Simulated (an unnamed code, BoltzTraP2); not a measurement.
# Strain and the band edges of NaTlI2 (invented, alpha-NaFeO2 type)

Aim: how do the band edges of NaTlI2 (invented, alpha-NaFeO2 type) move and split under small strains? The cell was relaxed beforehand at this level; its volume lies 16.4 % under that of the starting entry.

Program: the unnamed code. Level of theory: DFT LDA, scalar-relativistic, plane waves, PAW. Results are calculated unless marked as measured.

### 1. The starting structure

The structure is trigonal, space group R-3m (No. 166). Conventional cell: a = 4.565 Å, b = 4.565 Å, c = 23.031 Å, α = 90.00°, β = 90.00°, γ = 120.00°. Nearest to Na lie 6 I at 3.15 Å. Nearest to Tl lie 6 I at 3.38 Å. Nearest to I lie 3 Na at 3.15 Å and 3 Tl at 3.38 Å. Farther neighbours and most contacts between anions are not listed.

### 2. Tighter thresholds

The runs that follow take small differences, which need a base closer to rest than an ordinary relaxation gives.

Contents of input.yaml:

```yaml
crystal:
  lattice:
    - [2.2823597018, 1.3177209882, 7.6768347849]
    - [-2.2823597018, 1.3177209882, 7.6768347849]
    - [0.0, -2.6354419764, 7.6768347849]
  atoms:
    - { symbol: Na, position: [1.0, 0.0, 0.0] }
    - { symbol: Tl, position: [0.5, 0.5, 0.5] }
    - { symbol: I, position: [0.2582510346, 0.2582510346, 0.2582510346] }
    - { symbol: I, position: [0.7417489654, 0.7417489654, 0.7417489654] }
kpoints:
  mp_grid: { grid: [9, 9, 9] }
hamiltonian:
  xc: lda
scf:
  occupations: { method: fixed }
output:
  forces: true
  stress: true
  eigenvalues: true
relax:
  adjacent_minimum: "off"
  f_tol: 0.001
  max_steps: 60
  cell: { stress_tol: 0.01 }
```

Command:

```bash
$ dft run input.yaml --threads 2 --pin off --max-ram 5120MiB --backend cpu --events-out ev --progress --plain --runs-dir out
```

Numbers of over 12 decimals in the logs are rounded to 6 here.

The program printed:

```text
[...]
cell:  # Å, volume = 138.4684 Å³
    - [2.281671, 1.317323, 7.678108]
    - [-2.281671, 1.317323, 7.678108]
    - [0, -2.634647, 7.678108]
  atoms:
    - { symbol: Na, position: [1.000000, -5.551115123125783e-17, 0.0] }
    - { symbol: Tl, position: [0.500000, 0.500000, 0.500000] }
    - { symbol: I, position: [0.258232, 0.258232, 0.258232] }
    - { symbol: I, position: [0.741768, 0.741768, 0.741768] }
[key lines of the parts left out:]
SCF converged after 6 iterations
Free energy (F): -27328.503103 eV
Fermi energy:    5.276649 eV
P = ⅓ Tr σ = -0.0040 GPa (-0.040 kbar)
```

The job ended after 16 s (2 threads of Intel Xeon 6975P-C (Granite Rapids), shared host; peak memory 0.66 GiB; 32 s of CPU time).

Little changed from the start: no atom moved by 0.005 Å and no cell edge by 0.1 %.

Numbers from this step:

```yaml
free_energy: -27328.5031 eV
pressure: -0.004000 GPa
energy_per_atom: -6832.1258 eV
volume_per_atom: 34.62 Å³
vbm_k: 0.4444, 0.4444, 0.4444
cbm_k: 0, 0.4444, 0.4444
gap_on_the_ground_state_mesh: 2.359 eV
direct_gap_on_the_ground_state_mesh: 2.417 eV
```

### 3. Effective masses

The curvature is taken from levels at small steps around each extremum, in 13 directions and at two step lengths.

Contents of input.yaml:

```yaml
crystal:
  lattice:
    - [2.2816708068, 1.3173232545, 7.6781080485]
    - [-2.2816708068, 1.3173232545, 7.6781080485]
    - [0.0, -2.634646509, 7.6781080485]
  atoms:
    - { symbol: Na, position: [1.0, 0.0, 0.0] }
    - { symbol: Tl, position: [0.5, 0.5, 0.5] }
    - { symbol: I, position: [0.2582318523, 0.2582318523, 0.2582318523] }
    - { symbol: I, position: [0.7417681477, 0.7417681477, 0.7417681477] }
kpoints:
  mp_grid: { grid: [9, 9, 9] }
hamiltonian:
  xc: lda
scf:
  occupations: { method: gaussian, width: 0.01 }
  n_extra_bands: 10
output:
  eigenvalues: true
  eigenstates:
    kpoints:
      - [0.0, -0.5, -0.5]
      - [0.002905113, -0.502905113, -0.5]
      - [0.001677268, -0.498322732, -0.503354536]
      - [0.009776071, -0.490223929, -0.490223929]
      - [0.003240233, -0.500868218, -0.502372015]
      - [0.000868218, -0.503240233, -0.497627985]
      - [0.008966951, -0.4951415, -0.493087274]
      - [-0.0048585, -0.508966951, -0.506912726]
      [... 257 more points cut here ...]
checkpoint:
  read: start.run
  write: ck
  compress: false
  write_wavefunctions: false
  write_every: 100000
```

The program printed:

```text
[...]
Crystal: 4 atoms, lattice volume = 138.468 Å³
Basis set: ecut = 420 eV, 2749 PW (Γ), FFT grids on a1−a3, a2−a3, a3
Bands: 38, of which v1, the nominal top of the filled ones, is band 28 counted from 1 (27 counted from 0)
Symmetry: 12 space group operations
[...]
k-points: 85 of 729
[...]
--- Band table (eV; the first three rows and the last of 85) ---
  k-point 0: bands = [... 24 lower, 3.9829, 3.9829, 4.0830, 4.0830, 8.0661, 9.4863, 9.4863, 10.1165, ... 6 higher]
  k-point 1: bands = [... 24 lower, 3.9211, 3.9927, 4.0235, 4.5812, 8.3696, 8.8431, 9.5602, 10.8249, ... 6 higher]
  k-point 2: bands = [... 24 lower, 3.7751, 3.8793, 3.8944, 4.7882, 8.3904, 8.9362, 9.6816, 10.8522, ... 6 higher]
  k-point 84: bands = [... 24 lower, 3.7852, 3.9129, 4.1699, 5.1723, 8.1025, 9.3569, 9.6306, 10.3404, ... 6 higher]
[key lines of the parts left out:]
SCF converged after 3 iterations
Free energy (F): -27328.503103 eV
Fermi energy:    6.455957 eV
```

Elapsed: 17 s, on 2 threads; peak memory 0.88 GiB.

Numbers from this step:

```
gap                             : 2.314 eV
least direct gap at the extrema : 2.373 eV
```

Principal masses from central differences at 0.008 and 0.03 1/Å; none where several bands meet, where no mass tensor could be fitted or where the gap at the point is too small for a parabola. Band extrema:

```tsv
band	point	k1	k2	k3	valleys in the zone	degeneracy	E - E_VBM (eV)	direct gap there (eV)	m1 (m_e)	m2 (m_e)	m3 (m_e)	DOS mass of one valley (m_e)	conductivity mass (m_e)	non-parabolicity (1/eV)
conduction	F	0	-0.5	-0.5	3	1	2.314	3.632	0.253	0.343	2.11	0.568	0.408	-
conduction	T	-0.5	-0.5	-0.5	1	1	2.373	2.373	0.237	0.237	0.534	0.311	0.291	-
conduction	L	0	0	-0.5	3	1	2.944	3.788	0.265	0.646	0.978	0.551	0.473	-
valence	T	-0.5	-0.5	-0.5	1	1	0	2.373	0.272	1.02	1.02	0.659	0.533	-
valence	Γ-S_0 0.48	0	0.1654	-0.1654	6	1	-0.4304	3.429	0.581	0.946	1.42	0.92	0.861	-
```

The refined gap is 2.314 eV, 44 meV under the value on the ground-state mesh, which misses an extremum. Spin–orbit coupling is left out, and with these heavy atoms it can move the edges and change the masses.

### 4. Strained cell: uniform, +0.5 %

Uniform scaling of the cell gives the volume potentials and the stiffness against it.

The cell differs from the one that the last finished run ended in (a 8.118 → 8.158 Å, b 8.118 → 8.158 Å, c 8.118 → 8.158 Å).

Contents of input.yaml:

```yaml
crystal:
  lattice:
    - [2.2930791609, 1.3239098708, 7.7164985888]
    - [-2.2930791609, 1.3239098708, 7.7164985888]
    - [0.0, -2.6478197416, 7.7164985888]
  atoms:
    - { symbol: Na, position: [1.0, 0.0, 0.0] }
    - { symbol: Tl, position: [0.5, 0.5, 0.5] }
    - { symbol: I, position: [0.2582318523, 0.2582318523, 0.2582318523] }
    - { symbol: I, position: [0.7417681477, 0.7417681477, 0.7417681477] }
kpoints:
  mp_grid: { grid: [6, 6, 6] }
hamiltonian:
  xc: lda
scf:
  occupations: { method: gaussian, width: 0.01 }
  n_extra_bands: 7
output:
  forces: true
  stress: true
  eigenvalues: true
  eigenstates:
    kpoints:
      - [0.0, 0.5, 0.5]
      - [0.5, 0.0, 0.5]
      - [0.5, 0.5, 0.0]
      - [0.5, 0.5, 0.5]
      - [0.0, 0.0, 0.5]
      - [0.0, 0.5, 0.0]
      - [0.5, 0.0, 0.0]
      - [0.5, 0.5, 0.5]
  write_potential: true
  volumetric_format: npy
relax:
  adjacent_minimum: "off"
  f_tol: 0.002
  max_steps: 30
```

The program printed:

```text
[...]
--- Relaxed structure (3 steps of the walk, 3 accepted, 0 SCFs on fresh bases) ---
  F+E_penalty+E_count = -27328.50070457 eV   max|allowed force component| = 1.690e-3 eV/Å
  atoms:
    - { symbol: Na, position: [1.0, 5.551115123125783e-17, -5.551115123125783e-17] }
    - { symbol: Tl, position: [0.500000, 0.500000, 0.500000] }
    - { symbol: I, position: [0.258077, 0.258077, 0.258077] }
    - { symbol: I, position: [0.741923, 0.741923, 0.741923] }
[key lines of the parts left out:]
SCF converged after 2 iterations
Free energy (F): -27328.500705 eV
Fermi energy:    6.281186 eV
P = ⅓ Tr σ = -0.3134 GPa (-3.134 kbar)
```

The job ended after 7.8 s (2 threads; peak memory 0.53 GiB).

Hardly anything moved in the relaxation; the energy changed by under 0.2 meV an atom.

From the run's Fermi level; bands 1 to 28 are filled. Levels at the listed points:

```tsv
k1	k2	k3	band 26 (eV)	band 27 (eV)	band 28 (eV)	band 29 (eV)	band 30 (eV)	band 31 (eV)
0	0.5	0.5	-2.933	-2.478	-2.446	1.18	2.805	2.811
0.5	0	0.5	-2.933	-2.478	-2.446	1.18	2.805	2.811
0.5	0.5	0	-2.933	-2.478	-2.446	1.18	2.805	2.811
0.5	0.5	0.5	-2.242	-2.242	-1.18	1.213	3.153	3.153
0	0	0.5	-2.903	-2.803	-1.996	1.801	2.381	3.226
0	0.5	0	-2.903	-2.803	-1.996	1.801	2.381	3.226
0.5	0	0	-2.903	-2.803	-1.996	1.801	2.381	3.226
0.5	0.5	0.5	-2.242	-2.242	-1.18	1.213	3.153	3.153
```

The pressure is -0.31 GPa.

### 5. Strained cell: uniform, -0.5 %

The opposite sign, so that central differences cancel the even orders.

The cell differs from the one that the last finished run ended in (a 8.158 → 8.077 Å, b 8.158 → 8.077 Å, c 8.158 → 8.077 Å).

Changes to input.yaml since step 4:

```diff
@@ -2,5 +2,5 @@
   lattice:
-    - [2.2930791609, 1.3239098708, 7.7164985888]
-    - [-2.2930791609, 1.3239098708, 7.7164985888]
-    - [0.0, -2.6478197416, 7.7164985888]
+    - [2.2702624528, 1.3107366383, 7.6397175083]
+    - [-2.2702624528, 1.3107366383, 7.6397175083]
+    - [0.0, -2.6214732765, 7.6397175083]
   atoms:
```

The program printed:

```text
[...]
Crystal: 4 atoms, lattice volume = 136.402 Å³
Basis set: ecut = 420 eV, 2689 PW (Γ), FFT grids on a1−a2, a2, −a2+a3
Bands: 35, of which v1, the nominal top of the filled ones, is band 28 counted from 1 (27 counted from 0)
Symmetry: 12 space group operations
[...]
k-points: 32 of 216
[...]
--- Relaxed structure (3 steps of the walk, 3 accepted, 0 SCFs on fresh bases) ---
  F+E_penalty+E_count = -27328.50069125 eV   max|allowed force component| = 3.712e-4 eV/Å
  atoms:
    - { symbol: Na, position: [1.0, 5.551115123125783e-17, -5.551115123125783e-17] }
    - { symbol: Tl, position: [0.5, 0.5, 0.500000] }
    - { symbol: I, position: [0.258425, 0.258425, 0.258425] }
    - { symbol: I, position: [0.741575, 0.741575, 0.741575] }
[key lines of the parts left out:]
SCF converged after 2 iterations
Free energy (F): -27328.500691 eV
Fermi energy:    6.647341 eV
P = ⅓ Tr σ = 0.3330 GPa (3.330 kbar)
```

Wall time 6.6 s (2 threads); peak memory 0.53 GiB.

No atom moved by 0.005 Å in the relaxation.

From the run's Fermi level; bands 1 to 28 are filled. Levels at the listed points:

```tsv
k1	k2	k3	band 26 (eV)	band 27 (eV)	band 28 (eV)	band 29 (eV)	band 30 (eV)	band 31 (eV)
0	0.5	0.5	-2.995	-2.533	-2.503	1.133	2.792	2.8
0.5	0	0.5	-2.995	-2.533	-2.503	1.133	2.792	2.8
0.5	0.5	0	-2.995	-2.533	-2.503	1.133	2.792	2.8
0.5	0.5	0.5	-2.286	-2.286	-1.133	1.221	3.164	3.164
0	0	0.5	-2.983	-2.885	-2.006	1.772	2.381	3.247
0	0.5	0	-2.983	-2.885	-2.006	1.772	2.381	3.247
0.5	0	0	-2.983	-2.885	-2.006	1.772	2.381	3.247
0.5	0.5	0.5	-2.286	-2.286	-1.133	1.221	3.164	3.164
```

The pressure is 0.33 GPa.

### 6. Strained cell: along x, +0.5 %

A stretch along x gives the potentials and stresses for that axis.

The cell differs from the one that the last finished run ended in (a 8.077 → 8.121 Å, b 8.077 → 8.121 Å, c 8.077 → 8.118 Å).

Changes to input.yaml since step 5:

```diff
@@ -2,5 +2,5 @@
   lattice:
-    - [2.2702624528, 1.3107366383, 7.6397175083]
-    - [-2.2702624528, 1.3107366383, 7.6397175083]
-    - [0.0, -2.6214732765, 7.6397175083]
+    - [2.2930791609, 1.3173232545, 7.6781080485]
+    - [-2.2930791609, 1.3173232545, 7.6781080485]
+    - [0.0, -2.634646509, 7.6781080485]
   atoms:
```

The program printed:

```text
[...]
Crystal: 4 atoms, lattice volume = 139.161 Å³
Basis set: ecut = 420 eV, 2761 PW (Γ), FFT grids on a1−a2, a2, −a2+a3
Bands: 35, of which v1, the nominal top of the filled ones, is band 28 counted from 1 (27 counted from 0)
Symmetry: 4 space group operations
[...]
k-points: 68 of 216
[...]
--- Relaxed structure (2 steps of the walk, 2 accepted, 0 SCFs on fresh bases) ---
  F+E_penalty+E_count = -27328.50243162 eV   max|allowed force component| = 1.749e-3 eV/Å
  atoms:
    - { symbol: Na, position: [1.0, 0.0, 5.551115123125783e-17] }
    - { symbol: Tl, position: [0.5, 0.5, 0.5] }
    - { symbol: I, position: [0.258038, 0.258038, 0.258504] }
    - { symbol: I, position: [0.741962, 0.741962, 0.741496] }
[key lines of the parts left out:]
SCF converged after 4 iterations
Free energy (F): -27328.502432 eV
Fermi energy:    6.400892 eV
P = ⅓ Tr σ = -0.1051 GPa (-1.051 kbar)
```

Wall time 9.8 s (2 threads); peak memory 0.61 GiB.

No atom moved by 0.005 Å in the relaxation.

From the run's Fermi level; bands 1 to 28 are filled. Levels at the listed points:

```tsv
k1	k2	k3	band 26 (eV)	band 27 (eV)	band 28 (eV)	band 29 (eV)	band 30 (eV)	band 31 (eV)
0	0.5	0.5	-2.948	-2.491	-2.459	1.175	2.813	2.817
0.5	0	0.5	-2.948	-2.491	-2.459	1.175	2.813	2.817
0.5	0.5	0	-2.954	-2.497	-2.476	1.163	2.776	2.807
0.5	0.5	0.5	-2.266	-2.255	-1.163	1.211	3.135	3.164
0	0	0.5	-2.946	-2.847	-2.003	1.778	2.389	3.215
0	0.5	0	-2.926	-2.827	-1.99	1.798	2.398	3.245
0.5	0	0	-2.926	-2.827	-1.99	1.798	2.398	3.245
0.5	0.5	0.5	-2.266	-2.255	-1.163	1.211	3.135	3.164
```

### 7. Strained cell: along x, -0.5 %

The same strain reversed: the difference of the two runs gives the linear term.

The cell differs from the one that the last finished run ended in (γ 32.8 → 32.5°; other edges change by under 0.2 %).

Changes to input.yaml since step 6:

```diff
@@ -2,4 +2,4 @@
   lattice:
-    - [2.2930791609, 1.3173232545, 7.6781080485]
-    - [-2.2930791609, 1.3173232545, 7.6781080485]
+    - [2.2702624528, 1.3173232545, 7.6781080485]
+    - [-2.2702624528, 1.3173232545, 7.6781080485]
     - [0.0, -2.634646509, 7.6781080485]
```

The program printed:

```text
[...]
Crystal: 4 atoms, lattice volume = 137.776 Å³
Basis set: ecut = 420 eV, 2733 PW (Γ), FFT grids on a1−a2, a2, −a2+a3
Bands: 35, of which v1, the nominal top of the filled ones, is band 28 counted from 1 (27 counted from 0)
Symmetry: 4 space group operations
[...]
k-points: 68 of 216
[...]
--- Relaxed structure (2 steps of the walk, 2 accepted, 0 SCFs on fresh bases) ---
  F+E_penalty+E_count = -27328.50247949 eV   max|allowed force component| = 1.680e-3 eV/Å
  atoms:
    - { symbol: Na, position: [1.0, 5.551115123125783e-17, 0.0] }
    - { symbol: Tl, position: [0.5, 0.5, 0.5] }
    - { symbol: I, position: [0.258454, 0.258454, 0.257984] }
    - { symbol: I, position: [0.741546, 0.741546, 0.742016] }
[key lines of the parts left out:]
SCF converged after 4 iterations
Free energy (F): -27328.502479 eV
Fermi energy:    6.518276 eV
P = ⅓ Tr σ = 0.1030 GPa (1.030 kbar)
```

Run time: 10 s. Hardware: 2 threads; peak memory 0.61 GiB.

No atom moved by 0.005 Å in the relaxation.

From the run's Fermi level; bands 1 to 28 are filled. Levels at the listed points:

```tsv
k1	k2	k3	band 26 (eV)	band 27 (eV)	band 28 (eV)	band 29 (eV)	band 30 (eV)	band 31 (eV)
0	0.5	0.5	-2.974	-2.515	-2.483	1.145	2.791	2.8
0.5	0	0.5	-2.974	-2.515	-2.483	1.145	2.791	2.8
0.5	0.5	0	-2.968	-2.509	-2.466	1.156	2.811	2.829
0.5	0.5	0.5	-2.267	-2.255	-1.145	1.228	3.16	3.189
0	0	0.5	-2.933	-2.834	-1.993	1.802	2.38	3.265
0	0.5	0	-2.954	-2.854	-2.006	1.782	2.371	3.234
0.5	0	0	-2.954	-2.854	-2.006	1.782	2.371	3.234
0.5	0.5	0.5	-2.267	-2.255	-1.145	1.228	3.16	3.189
```

### 8. Strained cell: along z, +0.5 %

A stretch along z gives the potentials and stresses for that axis.

The cell differs from the one that the last finished run ended in (a 8.114 → 8.154 Å, b 8.114 → 8.154 Å, c 8.118 → 8.154 Å).

Changes to input.yaml since step 7:

```diff
@@ -2,5 +2,5 @@
   lattice:
-    - [2.2702624528, 1.3173232545, 7.6781080485]
-    - [-2.2702624528, 1.3173232545, 7.6781080485]
-    - [0.0, -2.634646509, 7.6781080485]
+    - [2.2816708068, 1.3173232545, 7.7164985888]
+    - [-2.2816708068, 1.3173232545, 7.7164985888]
+    - [0.0, -2.634646509, 7.7164985888]
   atoms:
```

The program printed:

```text
[...]
Crystal: 4 atoms, lattice volume = 139.161 Å³
Basis set: ecut = 420 eV, 2761 PW (Γ), FFT grids on a1−a2, a2, −a2+a3
Bands: 35, of which v1, the nominal top of the filled ones, is band 28 counted from 1 (27 counted from 0)
Symmetry: 12 space group operations
[...]
k-points: 32 of 216
[...]
--- Relaxed structure (2 steps of the walk, 2 accepted, 0 SCFs on fresh bases) ---
  F+E_penalty+E_count = -27328.50248102 eV   max|allowed force component| = 5.927e-4 eV/Å
  atoms:
    - { symbol: Na, position: [1.0, 0.0, 5.551115123125783e-17] }
    - { symbol: Tl, position: [0.5, 0.5, 0.5] }
    - { symbol: I, position: [0.258176, 0.258176, 0.258176] }
    - { symbol: I, position: [0.741824, 0.741824, 0.741824] }
[key lines of the parts left out:]
SCF converged after 4 iterations
Free energy (F): -27328.502481 eV
Fermi energy:    6.394882 eV
P = ⅓ Tr σ = -0.1161 GPa (-1.161 kbar)
```

Run time: 5.2 s. Hardware: 2 threads; peak memory 0.52 GiB; 9.9 s of CPU time.

From the run's Fermi level; bands 1 to 28 are filled. Levels at the listed points:

```tsv
k1	k2	k3	band 26 (eV)	band 27 (eV)	band 28 (eV)	band 29 (eV)	band 30 (eV)	band 31 (eV)
0	0.5	0.5	-2.953	-2.497	-2.456	1.16	2.804	2.811
0.5	0	0.5	-2.953	-2.497	-2.456	1.16	2.804	2.811
0.5	0.5	0	-2.953	-2.497	-2.456	1.16	2.804	2.811
0.5	0.5	0.5	-2.241	-2.241	-1.16	1.231	3.18	3.18
0	0	0.5	-2.915	-2.815	-2.002	1.801	2.363	3.237
0	0.5	0	-2.915	-2.815	-2.002	1.801	2.363	3.237
0.5	0	0	-2.915	-2.815	-2.002	1.801	2.363	3.237
0.5	0.5	0.5	-2.241	-2.241	-1.16	1.231	3.18	3.18
```

(Continued in part 2 of 2.)

[Launcher and loader lines and one remark on files are left out of these logs.]

[Logs are printed without paths, hosts, clocks, repeated set-up lines and the standing remarks that a program may print on its own settings, such as how far it seeks lower states.]

[Hosts, paths, dates, database ids (printed as entryN), source tags and the programs' standing remarks are cut or masked in the printed files.]
